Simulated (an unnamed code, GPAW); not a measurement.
# 1T-MnI2 bilayer, AA in an electric field

Aim: the dipole that a field along the normal induces in 1T-MnI2 bilayer, AA.

Method: unnamed-code plane waves; layer without images along its normal, relaxation of atoms and in-plane cell, with D3(BJ) dispersion; PAW set soft_1, in the first sound run; inputs show where later runs differ, in GPAW 26.7.0 and the unnamed code.

**1. Set-up**

The cell holds 6 atoms: 4 I and 2 Mn. Cell: a = 3.798 Å, b = 3.798 Å, c = 25.807 Å, α = 90.0°, β = 90.0°, γ = 120.0°. Regions: layer 1: 1T-MnI2, 3 atoms (2 I and 1 Mn); layer 2: 1T-MnI2, 3 atoms (2 I and 1 Mn). Vacuum lies along c.

**2. Relaxation**

The atoms are relaxed first, since the surface dipole, and with it the work function, follows the positions of the outer layers.

Contents of input.yaml:

```yaml
crystal:
  lattice:
    - [3.798453, 0.0, 0.0]
    - [-1.8992265, 3.2895567931, 0.0]
    - [0.0, 0.0, 25.8068765921]
  atoms:
    - { symbol: I, position: [0.6666666667, 0.3333333333, 0.309994895] }
    - { symbol: Mn, position: [0.0, 0.0, 0.373029224], spin: 4.0 }
    - { symbol: I, position: [0.3333333333, 0.6666666667, 0.4360635529] }
    - { symbol: I, position: [0.6666666667, 0.3333333333, 0.5639364471] }
    - { symbol: Mn, position: [0.0, 0.0, 0.626970776], spin: -4.0 }
    - { symbol: I, position: [0.3333333333, 0.6666666667, 0.690005105] }
  periodic: [true, true, false]
magnetization:
  spin_polarized: true
kpoints:
  mp_grid: { grid: [9, 9, 1] }
hamiltonian:
  xc: pbe
  dispersion: d3bj
  pseudopotentials: { kind: paw, paw: { folder: soft_1 } }
scf:
  occupations: { method: fermi_dirac, width: 0.05 }
relax:
  f_tol: 0.01
  max_steps: 90
  cell: {}
```

Launch:

```
dft run input.yaml --threads 4 --pin off --max-ram 8192MiB --backend cpu --events-out ev --progress --plain --runs-dir out
```

Numbers of over 12 decimals in the logs are rounded to 6 here.

What it wrote:

```text
Warning: crystal.periodic: the lattice vector that does not repeat stood 0.000° off the slab's normal, 25.807 Å along it as the deck builds it. The run solves the slab on a vector along the normal, 43.414 Å long, with every atom where it was (on the deck's vector they left 16.00 Å outside them, and the widest stretch free of ions among them is 3.30 Å). A fractional position that the run reports is one of the run's ce [...]
crystal.periodic: the lattice vector that does not repeat stood 0.000° off the slab's normal, 25.807 Å along it as the deck builds it. The run solves the slab on a vector along the normal, 43.414 Å long, with every atom where it was (on the deck's vector they left 16.00 Å outside them, and the widest stretch free of ions among them is 3.30 Å). A fractional position that the run reports is one of the run's cell, which [...]
Engine: dft, aarch64-unknown-linux-gnu
Pseudopotentials: kind: paw
Pseudopotential: I, paw, valence charge 17, recommended cutoff 420 eV (normal), soft_1/I.paw
Pseudopotential: Mn, paw, valence charge 15, recommended cutoff 420 eV (normal), soft_1/Mn.paw
Functional definition: PBE
  parameter kappa = 0.804
  parameter beta = 0.066725
  exchange = pbe_x(kappa = kappa, mu = beta*pi^2/3)
  correlation = pbe_c(beta = beta)
Crystal: 6 atoms, lattice volume = 542.465 Å³
Basis set: ecut = 420 eV, 10621 PW (Γ), exchange–correlation on 54×54×600 points (8 copies of the dense FFT grid, shifted against one another)
Bands: 64, of which v1, the nominal top of the filled ones, is band 49 counted from 1 (48 counted from 0)
Symmetry: 6 space group operations
Space group: P3m1 (ITA 156), of the structure as read, at distance tolerance 8.2e-5 Å
Magnetic group: BNS 164.87 (UNI 1317), of the structure as read, at distance tolerance 8.2e-5 Å
k-points: 12 of 81 (time reversal used)
Non-local potential: I, projectors of the file, l = 0: 2, l = 1: 2, l = 2: 2, l = 3: 1
Non-local potential: Mn, projectors of the file, l = 0: 3, l = 1: 2, l = 2: 3, l = 3: 1
PAW form: soft (Blöchl's): semilocal exchange-correlation on the pseudo side does not see the compensation charge
PAW one-centre angular grid: I, 590 points (default); XC on 64 Gauss nodes
PAW one-centre angular grid: Mn, 590 points (default); XC on 64 Gauss nodes
Initial density: superposition of atomic densities (neutral atoms: chi_scale 0, normalization atom)
Starting moments: Σ|m| = 8 μB on 2 of 6 sites
Starting magnetic order: antiferromagnet; an inversion exchanges its spin sublattices: spin-degenerate at every k-point
Initial wavefunctions: pseudopotential atomic-orbital guess
Functional: x = pbe(κ = 0.804, μ = 0.219515), c = pbe(β = 0.066725)
iter 1 solved again at ethr=1.70e-3 eV; its pass at ethr=3.10e-3 eV (dr2=1.66e0 eV) is discarded
SCF iter   1: F=—  HF=-37851.444770 eV  |F-HF|=—  |Δ(HF+E_count)|=         —  Δρ=1.47e-2 (↑1.47e-2 ↓1.47e-2)  dr2=1.70e0  dr2_m=7.15e-1  M=-0.000 μB ∫|m|=9.361 μB  β_m=0.30  ethr=1.70e-3  ⟨swp⟩=4.7  Hψ=12544  notcnv=0  defer=7
Mixer restart at iter 1: flushing history
preconditioner: auto → Resta (q_TF=auto, 2.051 Å⁻¹)  ε∞=2.3  [insulator: Δε(μ)=0.141 eV  Ē_g=9.116 eV  σ=0.050 eV  W_gap=0.56  n_scr=94 (ndim 8)  ℏωp=10.3 eV  f_vac=0.687  D(μ)=2.95/eV (n_scr^D=12)  ε∞_Penn≈2.3  vacuum switching on, ρ_ref=6.0e-3 e/Å³]
spin=Collinear: Resta preconditioning applied to the charge; magnetization (m = ρ↑ − ρ↓) channel mixes plain (no charge-response kernel on spin).
SCF iter   2: F=—  HF=-37852.340850 eV  |F-HF|=—  |Δ(HF+E_count)|=   8.96e-1  Δρ=9.27e-3 (↑9.27e-3 ↓9.27e-3)  dr2=2.49e-1  dr2_m=3.62e-1  M=0.000 μB ∫|m|=9.541 μB  β_m=0.46  ethr=1.70e-3  ⟨swp⟩=4.6  Hψ=2939  notcnv=0  defer=36
SCF iter   3: F=—  HF=-37853.054819 eV  |F-HF|=—  |Δ(HF+E_count)|=         —  Δρ=5.99e-3 (↑5.99e-3 ↓5.98e-3)  dr2=1.24e-1  dr2_m=1.42e-1  M=-0.000 μB ∫|m|=9.841 μB  β_m=0.46  ethr=2.55e-4  ⟨swp⟩=3.9  Hψ=2628  notcnv=0  defer=160
SCF iter   4: F=—  HF=-37853.148125 eV  |F-HF|=—  |Δ(HF+E_count)|=         —  Δρ=1.63e-3 (↑1.63e-3 ↓1.62e-3)  dr2=2.78e-2  dr2_m=7.33e-3  M=-0.000 μB ∫|m|=9.850 μB  β_m=0.46  ethr=1.27e-4  ⟨swp⟩=3.5  Hψ=2621  notcnv=0  defer=160
SCF iter   5: F=—  HF=-37853.155211 eV  |F-HF|=—  |Δ(HF+E_count)|=   7.09e-3  Δρ=4.23e-4 (↑4.21e-4 ↓4.23e-4)  dr2=2.64e-3  dr2_m=2.88e-4  M=0.000 μB ∫|m|=9.861 μB  β_m=0.55  ethr=2.83e-5  ⟨swp⟩=2.9  Hψ=2349  notcnv=0  defer=162
SCF iter   6: F=—  HF=-37853.155799 eV  |F-HF|=—  |Δ(HF+E_count)|=   5.88e-4  Δρ=2.46e-4 (↑2.24e-4 ↓2.46e-4)  dr2=6.42e-4  dr2_m=9.87e-5  M=-0.000 μB ∫|m|=9.866 μB  β_m=0.63  ethr=2.70e-6  ⟨swp⟩=3.0  Hψ=3206  notcnv=0  defer=162
SCF iter   7: F=—  HF=-37853.156313 eV  |F-HF|=—  |Δ(HF+E_count)|=   5.13e-4  Δρ=1.52e-4 (↑1.45e-4 ↓1.52e-4)  dr2=5.69e-3  dr2_m=9.80e-6  M=0.001 μB ∫|m|=9.864 μB  β_m=0.43  ethr=6.55e-7  ⟨swp⟩=3.1  Hψ=3213  notcnv=0  defer=161  recentre
SCF iter   8: F=—  HF=-37853.156097 eV  |F-HF|=—  |Δ(HF+E_count)|=   2.16e-4  Δρ=6.82e-5 (↑6.82e-5 ↓4.45e-5)  dr2=1.44e-4  dr2_m=8.53e-6  M=-0.000 μB ∫|m|=9.866 μB  β_m=0.45  ethr=6.55e-7  ⟨swp⟩=2.7  Hψ=2052  notcnv=0  defer=162
SCF iter   9: F=—  HF=-37853.156122 eV  |F-HF|=—  |Δ(HF+E_count)|=   2.47e-5  Δρ=2.11e-5 (↑2.11e-5 ↓1.95e-5)  dr2=5.88e-6  dr2_m=5.04e-7  M=0.000 μB ∫|m|=9.866 μB  β_m=0.63  ethr=1.47e-7  ⟨swp⟩=2.6  Hψ=2206  notcnv=0  defer=162
SCF iter  10: F=—  HF=-37853.156126 eV  |F-HF|=—  |Δ(HF+E_count)|=   4.17e-6  Δρ=1.04e-5 (↑1.03e-5 ↓1.04e-5)  dr2=2.47e-6  dr2_m=7.78e-8  M=-0.000 μB ∫|m|=9.867 μB  β_m=0.51  ethr=6.00e-9  ⟨swp⟩=3.1  Hψ=3262  notcnv=0  defer=162
SCF iter  11: F=—  HF=-37853.156125 eV  |F-HF|=—  |Δ(HF+E_count)|=   4.13e-7  Δρ=2.13e-6 (↑1.93e-6 ↓2.13e-6)  dr2=1.49e-7  dr2_m=6.48e-9  M=-0.000 μB ∫|m|=9.867 μB  β_m=0.57  ethr=2.52e-9  ⟨swp⟩=3.0  Hψ=2484  notcnv=0  defer=162
SCF iter  12: F=-37853.156125 eV  HF=-37853.156125 eV  |F-HF|=2.34e-8  |Δ(HF+E_count)|=   3.59e-8  Δρ=8.93e-7 (↑8.93e-7 ↓8.08e-7)  dr2=1.18e-8  dr2_m=1.30e-9  M=-0.000 μB ∫|m|=9.867 μB  ethr=1.02e-10  ⟨swp⟩=4.0  Hψ=6337  notcnv=0
[...]
relax step   7: F+E_penalty+E_count = -37854.11634098 eV  Δ(F+E_penalty+E_count) = -8.523e-3 eV  max|allowed force component| = 3.284e-3 eV/Å  Δτ_max = 0.0000 Å  P = +0.085 N/m  Ω = 623.406 Å³  fix = [c, alpha, beta]  reactions: c +0.000 N/m  stress off target by 8.48e-2 N/m on what of the cell is left free  SCF on the basis re-selected at this cell (its energy is not comparable with the rows above)  (14 SCF iters)
[...]
relax step   8: F+E_penalty+E_count = -37854.11633253 eV  Δ(F+E_penalty+E_count) = +8.451e-6 eV  max|allowed force component| = 7.922e-4 eV/Å  Δτ_max = 0.0042 Å  P = -0.005 N/m  Ω = 624.593 Å³  energy of the carried Pulay correction = -8.045e-5 eV  fix = [c, alpha, beta]  reactions: c -0.000 N/m  (7 SCF iters, dr2 threshold 4.58e-9 eV, accepted)
iter 1 solved again at ethr=1.71e-6 eV; its pass at ethr=3.10e-3 eV (dr2=1.68e-3 eV) is discarded
SCF iter   1: F=—  HF=-37854.115023 eV  |F-HF|=—  |Δ(HF+E_count)|=         —  Δρ=1.88e-5 (↑1.88e-5 ↓1.88e-5)  dr2=3.57e-7  dr2_m=7.80e-9  M=-0.000 μB ∫|m|=9.958 μB  β_m=0.65  ethr=1.71e-6  ⟨swp⟩=5.8  Hψ=14795  notcnv=0
eigensolver tolerance schedule: the retry pair's looser diagonalisation over-reported the residual by 4690.50 of it (diagonalisation noise at an unbounded share of the residual, at the tolerance the schedule requests for it); recorded, not acted on — ethr = c·dr2/N_el stays at c = 1.0e-1
preconditioner: auto → Resta (q_TF=auto, 2.004 Å⁻¹)  ε∞=2.2  [insulator: Δε(μ)=1.019 eV  Ē_g=8.810 eV  σ=0.050 eV  W_gap=1.00  n_scr=104 (ndim 8)  ℏωp=9.6 eV  f_vac=0.686  D(μ)=0.00/eV (n_scr^D=0)  ε∞_Penn≈2.2  vacuum switching on, ρ_ref=5.6e-3 e/Å³]
spin=Collinear: Resta preconditioning applied to the charge; magnetization (m = ρ↑ − ρ↓) channel mixes plain (no charge-response kernel on spin).
SCF iter   2: F=—  HF=-37854.116082 eV  |F-HF|=—  |Δ(HF+E_count)|=   1.06e-3  Δρ=7.17e-6 (↑7.15e-6 ↓7.17e-6)  dr2=1.80e-7  dr2_m=1.35e-9  M=0.000 μB ∫|m|=9.958 μB  β_m=0.41  ethr=3.64e-10  ⟨swp⟩=5.7  Hψ=5295  notcnv=0
SCF iter   3: F=—  HF=-37854.116126 eV  |F-HF|=—  |Δ(HF+E_count)|=   4.37e-5  Δρ=6.07e-6 (↑6.07e-6 ↓6.07e-6)  dr2=4.93e-8  dr2_m=1.67e-9  M=0.000 μB ∫|m|=9.958 μB  β_m=0.71  ethr=1.84e-10  ⟨swp⟩=2.5  Hψ=2559  notcnv=0  defer=1
SCF iter   4: F=—  HF=-37854.116370 eV  |F-HF|=—  |Δ(HF+E_count)|=   2.44e-4  Δρ=1.27e-6 (↑1.27e-6 ↓1.26e-6)  dr2=3.22e-9  dr2_m=2.88e-10  M=0.000 μB ∫|m|=9.958 μB  β_m=0.66  ethr=5.04e-11  ⟨swp⟩=4.0  Hψ=3084  notcnv=0  defer=3
SCF iter   5: F=—  HF=-37854.116399 eV  |F-HF|=—  |Δ(HF+E_count)|=   2.91e-5  Δρ=3.26e-7 (↑3.26e-7 ↓3.17e-7)  dr2=1.87e-9  dr2_m=6.97e-12  M=0.000 μB ∫|m|=9.958 μB  β_m=0.58  ethr=3.29e-12  ⟨swp⟩=4.0  Hψ=3622  notcnv=0  defer=9
SCF iter   6: F=—  HF=-37854.116400 eV  |F-HF|=—  |Δ(HF+E_count)|=   3.72e-7  Δρ=1.45e-7 (↑1.45e-7 ↓1.43e-7)  dr2=3.78e-10  dr2_m=9.61e-12  M=0.000 μB ∫|m|=9.958 μB  β_m=0.75  ethr=1.91e-12  ⟨swp⟩=2.9  Hψ=2362  notcnv=0  defer=13
SCF iter   7: F=—  HF=-37854.116405 eV  |F-HF|=—  |Δ(HF+E_count)|=   5.57e-6  Δρ=3.33e-8 (↑3.33e-8 ↓3.33e-8)  dr2=3.26e-11  dr2_m=6.79e-13  M=0.000 μB ∫|m|=9.958 μB  β_m=0.86  ethr=1.00e-12  ⟨swp⟩=4.0  Hψ=2871  notcnv=0  defer=14
iter 8 met the thresholds in force, and the SCF goes on: an eigenvalue changes by 0.44 meV, over its tolerance of 0.05 meV (output.eigenvalues, Limitations)
SCF iter   8: F=-37854.116405 eV  HF=-37854.116405 eV  |F-HF|=1.05e-9  |Δ(HF+E_count)|=   5.07e-9  Δρ=1.08e-8 (↑7.01e-9 ↓1.08e-8)  dr2=4.44e-12  dr2_m=1.72e-13  M=0.000 μB ∫|m|=9.958 μB  β_m=0.93  ethr=1.00e-12  ⟨swp⟩=7.2  Hψ=7752  notcnv=0
SCF iter   9: F=-37854.116405 eV  HF=-37854.116405 eV  |F-HF|=1.46e-10  |Δ(HF+E_count)|=  5.75e-10  Δρ=9.32e-9 (↑9.32e-9 ↓7.78e-9)  dr2=6.29e-12  dr2_m=3.86e-14  M=-0.000 μB ∫|m|=9.958 μB  ethr=1.00e-12  ⟨swp⟩=5.9  Hψ=6512  notcnv=0
SCF 9 converged in 9 iterations: F = -37854.116405 eV  dr2 = 6.29e-12
  greatest PAW one-centre occupation: 1.000 electrons in one spin orbital (limit 2), on the Mn atom at site 4 (counted from 0), in its partial waves of l = 0
relax step   9: F+E_penalty+E_count = -37854.11640522 eV  Δ(F+E_penalty+E_count) = -7.269e-5 eV  max|allowed force component| = 7.757e-4 eV/Å  Δτ_max = 0.0000 Å  P = -0.005 N/m  Ω = 624.593 Å³  fix = [c, alpha, beta]  reactions: c -0.000 N/m  stress off target by 4.88e-3 N/m on what of the cell is left free  SCF on the basis re-selected at this cell (its energy is not comparable with the rows above)  (9 SCF iters)
basis re-selected at this cell: Δ(F+E_penalty+E_count) = -7.269e-5 eV, ΔP = -0.000 N/m vs the last step (what re-selecting the basis moved, of the pressure what is left beyond the Pulay correction that the steps carried, after the strain that the cell walked since its last selection, with what the two solves' SCF thresholds leave and, on support functions, any second-order correction that the steps lacked; it is no m [...]
SCF converged after 9 iterations
an eigenvalue changed by more than its tolerance at an iteration that met the thresholds in force, so the SCF went on 1 time: the last check found none over its tolerance
Magnetization: -0.0000 μB (49.0000 up, 49.0000 down)
Absolute magnetization: 9.9588 μB (∫|ρ↑−ρ↓|, with the PAW one-centre terms)
Spin contamination: 5.0139 ħ² per cell (⟨S²⟩ above its minimum at these occupations)
Per-site moments (μB) at R_I (Å): [(0.107309, 1.189135), (4.426820, 1.187775), (0.104748, 1.187775), (-0.104748, 1.187775), (-4.426820, 1.187775), (-0.107309, 1.189135)]
Free energy (F): -37854.116405 eV
Harris-Foulkes:  -37854.116405 eV  (|F-HF|=1.46e-10)
Internal energy: -37854.116399 eV  (E = F + TS)
E sigma→0 (E₀):  -37854.116402 eV
Entropy (-TS):   -0.000006 eV (-0.001 meV/atom)
Fermi energy:    -4.822170 eV
--- Per-component energies (eV) ---
  E_band       = -3386.440751
  E_kinetic    = 1261.757770
  E_local      = -414825.093507  (includes V_loc(G=0)·N_el)
  E_nonlocal   = 1400.158242
  E_hartree    = 205762.630023
  E_xc         = -643.727709
  E_vxc        = -714.807675  (∫ρ·V_xc dr)
  E_paw        = -21802.752367  (= ΣΔE_a)
  E_vpaw       = -2033.706464  (= ΣTr[D̂ρ^β])
  E_aug_tail   = -0.009811  (compensation charges beyond the density's cutoff)
  E_ewald      = 190994.761264
  E_disp       = -1.840305  (pairwise vdW)
  E_smearing   = -0.000006  (= −TS)
  E_closure    = -0.000000  (closes the sum)
  Σ components = -37854.116405   (vs F -37854.116405, Δ=0.00e0)
--- Forces (eV/Å), atoms counted from 1 ---
  atom   1  I      0.00000000     0.00000000     0.00040431
  atom   2  Mn     0.00000000     0.00000000    -0.00021990
  atom   3  I      0.00000000    -0.00000000     0.00077485
  atom   4  I      0.00000000     0.00000000    -0.00077567
  atom   5  Mn     0.00000000    -0.00000000     0.00022061
  atom   6  I     -0.00000000    -0.00000000    -0.00040420
  max |Σ_I F_I| component: 1.01e-9 eV/Å
--- 2D stress c σ (N/m, compression-positive) ---
       -0.004884      -0.000000       0.000000
       -0.000000      -0.004884      -0.000000
        0.000000      -0.000000      -0.000000
  P = ½ c Tr σ = -0.0049 N/m
--- Relaxed structure (7 steps of the walk, 7 accepted, 2 SCFs on fresh bases) ---
  F+E_penalty+E_count = -37854.11640522 eV   max|allowed force component| = 7.757e-4 eV/Å   (the final SCF, on the basis selected at the relaxed cell)
  cell:  # Å, volume = 624.5932 Å³
    - [4.075864, 0, 0]
    - [-2.037932, 3.529801, 0]
    - [0, 0, 43.413753]
  atoms:
    - { symbol: I, position: [0.666667, 0.333333, 0.181464] }
    - { symbol: Mn, position: [0, 0, 0.219819] }
    - { symbol: I, position: [0.333333, 0.666667, 0.258043] }
    - { symbol: I, position: [0.666667, 0.333333, 0.336397] }
    - { symbol: Mn, position: [0, 0, 0.374621] }
    - { symbol: I, position: [0.333333, 0.666667, 0.412976] }
```

Wall time 3.1 min (4 threads of Arm Neoverse V2, shared host); peak memory 1.6 GiB; 12 min of CPU time.

The steps of the relaxation:

```
step  energy less that of the first step (eV)  largest force component (eV/Å)  volume (Å³)
   1                                   0.0000                          2.9103       542.46
   2                                  -0.6367                          0.8577       571.77
   3                                  -0.9398                          0.0675       608.75
   4                                  -0.9486                          0.0633       619.22
   5                                  -0.9511                          0.0392       621.62
   6                                  -0.9517                          0.0049       623.41
  7*                                  -0.9602                          0.0033       623.41
   8                                  -0.9602                          0.0008       624.59
  9*                                  -0.9603                          0.0008       624.59
```

Relaxation steps marked * repeat the geometry before them on a plane-wave basis chosen anew for their cell, so energy and pressure can jump there.

Forces are held to the 6 operations that the run works with; a distortion that breaks them can't arise in this run.

```
cell as run  before  after  change
      a (Å)   3.798  4.076  +7.3 %
      b (Å)   3.798  4.076  +7.3 %
```

The atoms that moved most (Å, along periodic axes as changes of fractional coordinates times the final cell, across vacuum about the mean position):

```
atom     dx     dy      dz  length
  I1  0.000  0.000  -0.122   0.122
  I6  0.000  0.000   0.122   0.122
 Mn5  0.000  0.000   0.084   0.084
 Mn2  0.000  0.000  -0.084   0.084
  I3  0.000  0.000  -0.051   0.051
  I4  0.000  0.000   0.051   0.051
```

Final coordinates:

```xyz
6
Lattice="4.0759 0.0000 0.0000 -2.0379 3.5298 0.0000 0.0000 0.0000 43.4138" Properties=species:S:1:pos:R:3
I     2.0379    1.1766    7.8780
Mn    0.0000    0.0000    9.5432
I     0.0000    2.3532   11.2026
I     2.0379    1.1766   14.6043
Mn    0.0000    0.0000   16.2637
I     0.0000    2.3532   17.9288
```

This step gave:

| Property | Result |
| --- | --- |
| free energy | -37854.1164 eV |
| gap by band count | 1.019 eV |
| absolute magnetization | 9.959 μB |
| site moments | 0.1073, 4.427, 0.1047, -0.1047, -4.427, -0.1073 μB |
| symmetry operations | 6 |

Site moment by atom:

```
atom  site moment (μB)
  I1              0.11
 Mn2              4.43
  I3              0.10
  I4             -0.10
 Mn5             -4.43
  I6             -0.11
```

The relaxation lowered the energy of the cell by 0.960 eV.

(Part 1 of 3 ends here.)

[Logs are printed without paths, hosts, clocks, repeated set-up lines and the standing remarks that a program may print on its own settings, such as how far it seeks lower states.]

[Hosts, paths, dates, database ids (printed as entryN), source tags and the programs' standing remarks are cut or masked in the printed files.]
